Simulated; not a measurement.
# (PbSe)1(SnTe)2 [001] superlattice, started as rocksalt type: phonon inputs changed

Aim: a phonon run on (PbSe)1(SnTe)2 [001] superlattice, started as rocksalt type at the usual settings, then tests of other inputs against it.

Method: DFT PBEsol, scalar-relativistic, plane waves, PAW.

This is a report of a sequence of runs, with most program output left out.

The structure was built from a prototype and need not be the compound's stable phase.

**1. The starting structure**

It takes space group I4/mmm (No. 139, tetragonal). The conventional cell has a = 4.403 Å, b = 4.403 Å, c = 18.669 Å, α = 90.00°, β = 90.00°, γ = 90.00°. Nearest to Pb lie 4 Se at 3.11 Å and 2 Te at 3.19 Å. Nearest to Se lie 2 Sn at 2.99 Å and 4 Pb at 3.11 Å. Nearest to Sn lie 1 Se at 2.99 Å and 5 Te at 3.12 to 3.16 Å. Nearest to Te lie 5 Sn at 3.12 to 3.16 Å and 1 Pb at 3.19 Å. Farther neighbours and most contacts between anions are not listed.

Coordinates:

```cif
data_structure
_symmetry_space_group_name_H-M 'I4/mmm'
_symmetry_Int_Tables_number 139
_cell_length_a 4.4032
_cell_length_b 4.4032
_cell_length_c 18.6687
_cell_angle_alpha 90.000
_cell_angle_beta 90.000
_cell_angle_gamma 90.000
_cell_volume 361.95
loop_
_atom_site_label
_atom_site_type_symbol
_atom_site_symmetry_multiplicity
_atom_site_Wyckoff_symbol
_atom_site_fract_x
_atom_site_fract_y
_atom_site_fract_z
_atom_site_occupancy
Pb1 Pb 2 a 0.00000 0.00000 0.00000 1
Se1 Se 2 b 0.50000 0.50000 0.00000 1
Sn1 Sn 4 e 0.50000 0.50000 0.15990 1
Te1 Te 4 e 0.00000 0.00000 0.17093 1
```

**2. Linear response at the zone centre**

The cell comes from relaxations at this level that are not shown. The zone centre is the only wavevector solved here; it holds the modes that light can see, as far as symmetry allows. No field response is asked.

input.yaml

```yaml
crystal:
  lattice:
    - [3.1135444603, 3.1135444603, 0.0]
    - [-3.1135444603, 3.1135444603, 0.0]
    - [3.1135444603, 0.0, 9.3343376739]
  atoms:
    - { symbol: Pb, position: [0.0, 0.0, 0.0] }
    - { symbol: Se, position: [0.5, 0.5, 0.0] }
    - { symbol: Sn, position: [0.3401045489, 0.6598954511, 0.3197909022] }
    - { symbol: Sn, position: [0.6598954511, 0.3401045489, 0.6802090978] }
    - { symbol: Te, position: [0.8290708681, 0.1709291319, 0.3418582638] }
    - { symbol: Te, position: [0.1709291319, 0.8290708681, 0.6581417362] }
kpoints:
  mp_grid: { grid: [8, 8, 8] }
hamiltonian:
  xc: pbesol
scf:
  occupations: { method: gaussian, width: 0.01 }
output:
  eigenvalues: true
phonons:
  method: dfpt
```

Run with:

```bash
$ dft run input.yaml --threads 4 --pin off --max-ram 14336MiB --backend cpu --events-out ev --progress --plain --runs-dir out
```

The job ended after 8.4 min (4 threads of Arm Neoverse V1, shared host; peak memory 4.7 GiB; 33 min of CPU time).

This step gave:

```yaml
gap_on_the_k_mesh: 0.1322 eV
volume_per_atom: 30.16 Å³
sum_rule_residual_before_enforcement: 1.48e-4 eV/Å²
point_group: 4/mmm
highest_optical_mode_at_the_zone_centre_no_lo_to_term: 100.4 cm⁻¹
lowest_optical_zone_centre_mode: 14.2 cm⁻¹
```

Without the LO-TO term. Patterns of degenerate modes are one choice out of their space. The modes at Γ (shares of kinetic energy by element, %):

```tsv
mode	frequency (cm⁻¹)	symmetry	Pb %	Se %	Sn %	Te %
1	0.0	acoustic	27	10	30	33
2	0.0	acoustic	27	10	30	33
3	0.0	acoustic	27	10	30	33
4	14.2	Eu	64	3	0	32
5	14.2	Eu	64	3	0	32
6	33.3	Eg	0	0	65	35
7	33.3	Eg	0	0	65	35
8	37.5	A2u	9	17	36	39
9	47.2	Eu	4	36	56	4
10	47.2	Eu	4	36	56	4
11	67.4	Eu	4	51	13	31
12	67.4	Eu	4	51	13	31
13	76.2	A2u	62	4	33	0
14	81.1	A1g	0	0	90	10
15	84.8	Eg	0	0	35	65
16	84.8	Eg	0	0	35	65
17	96.5	A2u	2	69	0	29
18	100.4	A1g	0	0	10	90
```

Displacements in mode 5 (14.2 cm⁻¹), the largest set to 1:
```
Pb1  1.00 -0.06  0.00
Se2 -0.35  0.02  0.00
Sn3 -0.07  0.00  0.00
Sn4 -0.07  0.00  0.00
Te5 -0.64  0.04  0.00
Te6 -0.64  0.04  0.00
```

Displacements in mode 18 (100.4 cm⁻¹), the largest set to 1:
```
Pb1  0.00  0.00  0.00
Se2  0.00  0.00  0.00
Sn3  0.00  0.00 -0.34
Sn4  0.00  0.00  0.34
Te5  0.00  0.00 -1.00
Te6  0.00  0.00  1.00
```

Before it was imposed, the acoustic sum rule was missed by 1.5e-4 eV/Å². Small misses are needed for a sound result but don't prove that mesh and cutoff are converged. The lowest optical mode is real, 14.2 cm⁻¹.

**3. Test: finite displacements in the unit cell alone**

The change under test: finite displacements in the unit cell alone. Against the base run the input also has a cap on SCF iterations.

input.yaml, as its differences from that of step 2:

```diff
@@ -18,2 +18,3 @@
   occupations: { method: gaussian, width: 0.01 }
+  max_iter: 60
 output:
@@ -21,2 +22,2 @@
 phonons:
-  method: dfpt
+  method: fd
```

Elapsed: 0.03 s, on 4 threads; peak memory 0.031 GiB.

The input was rejected at the start.

The program's message: “Error: invalid value for `phonons.supercell`: required by the finite-displacement method on a deck with neither qmesh nor qpoints — the diagonal repeat sets the real-space truncation of the force cons …”

The fault put into the input: finite displacements without a supercell.

**4. Test: Fermi-Dirac smearing 0.025 eV**

The change under test: Fermi-Dirac smearing 0.025 eV. Smearing changes how the states near the Fermi level or the gap screen a displacement. Against the base run the input also has a 2×2×2 q mesh.

input.yaml, the sections that differ from step 3:

```yaml
scf:
  occupations: { method: fermi_dirac, width: 0.025 }
phonons:
  method: dfpt
  qmesh: [2, 2, 2]
  temperatures: { t_max: 1000, t_step: 50 }
  qpath:
    path:
      - [[0.0, 0.0, 0.0], [0.5, 0.5, 0.0], [0.5, 0.5, 0.25], [0.5, 0.0, 0.5], [0.0, 0.0, 0.0], [0.0, 0.0, 0.5], [0.47218474, 0.0, 0.73609237]]
      - [[0.52781526, 0.0, 0.26390763], [0.0, 0.0, 0.0]]
      - [[0.5, 0.5, 0.0], [0.52781526, 0.47218474, 0.02781526]]
      - [[0.47218474, 0.47218474, 0.5], [0.0, 0.0, 0.5]]
    npoints: 10
# crystal, kpoints, hamiltonian, output: as in step 3
```

The job ended after 17 min (4 threads; peak memory 3.7 GiB).

The run was cut off at the time limit after its SCF cycle had converged; no result of it is taken.

The program's message: “Warning: rende”

**5. What came out**

* highest optical mode at the zone centre (no LO-TO term), base: 100 cm⁻¹
* lowest optical zone-centre mode, base: 14.2 cm⁻¹

In words: With finite displacements in the unit cell alone the run was refused at the start: finite displacements without a supercell. With Fermi-Dirac smearing 0.025 eV the run was stopped at its time limit after 1006 s, which says nothing on the setting. An optical mode within 15 cm⁻¹ of zero is at the mercy of small errors in the force constants, and even its sign is uncertain. Spin-orbit coupling is left out, which can matter for the heavy elements here. The starting cell was built on a prototype and not taken from a measurement, so the phase need not exist. These are harmonic frequencies at zero temperature: anharmonic shifts, linewidths and thermal expansion are left out.

[Logs are printed without paths, hosts, clocks, repeated set-up lines and the standing remarks that a program may print on its own settings, such as how far it seeks lower states.]

[Hosts, paths, dates, database ids (printed as entryN), source tags and the programs' standing remarks are cut or masked in the printed files.]
